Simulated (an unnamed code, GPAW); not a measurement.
## A Rh chain with one C atom in line: transmission at several levels

The cell holds 15 atoms: 14 Rh and 1 C. Cell: a = 9.000 Å, b = 9.000 Å, c = 33.431 Å, α = 90.0°, β = 90.0°, γ = 90.0°. Regions: left lead, 7 atoms (7 Rh); channel, 1 atom (1 C); right lead, 7 atoms (7 Rh). Vacuum lies along a and b. The structure is stacked along c, and the current runs across the ab planes.

```yaml
method: GPAW LCAO, PAW setups; Landauer transmission from Green's functions with principal layers (ASE), zero bias (and 2 further levels or steps)
program: the unnamed code and GPAW 26.7.0
settings_of_one_run: szp(dzp) basis, PBE, grid spacing 0.2 Å, smearing width 0.1 eV, energies (-3, 3, 0.075) eV, broadening 0.0001 eV, 1×1×3 SCF mesh, 10 k-points along the leads, period 11.5 Å, temperature 300 K, bias (0.1, 0.2, 0.5, 1, 1.5, 2) V
cost: 7 runs, 51 min in all on 2 threads of Arm Neoverse V2, shared host (the runs of this entry)
notes: The geometry was built from estimated bond lengths and not relaxed, so the numbers describe this model structure. The run had no spin polarisation, so a magnetic state, which chains and small molecules with open shells often have, wasn’t tested. The currents use the zero-bias T(E) throughout, which holds only while the bias is small against the distance to the nearest feature.
conductance: 2.64 G₀
transmission_at_the_fermi_level_mean_of_the_spins: 2.63
```

In the szp basis the junction conducts 2.64 G₀ at 300 K, with T = 2.63 a spin at the Fermi level; the sz basis reaches that conductance within 10 %. Plane waves (PBE) give T = 2.73 there.

[Logs are printed without paths, hosts, clocks, repeated set-up lines and the standing remarks that a program may print on its own settings, such as how far it seeks lower states.]

[Hosts, paths, dates, database ids (printed as entryN), source tags and the programs' standing remarks are cut or masked in the printed files.]
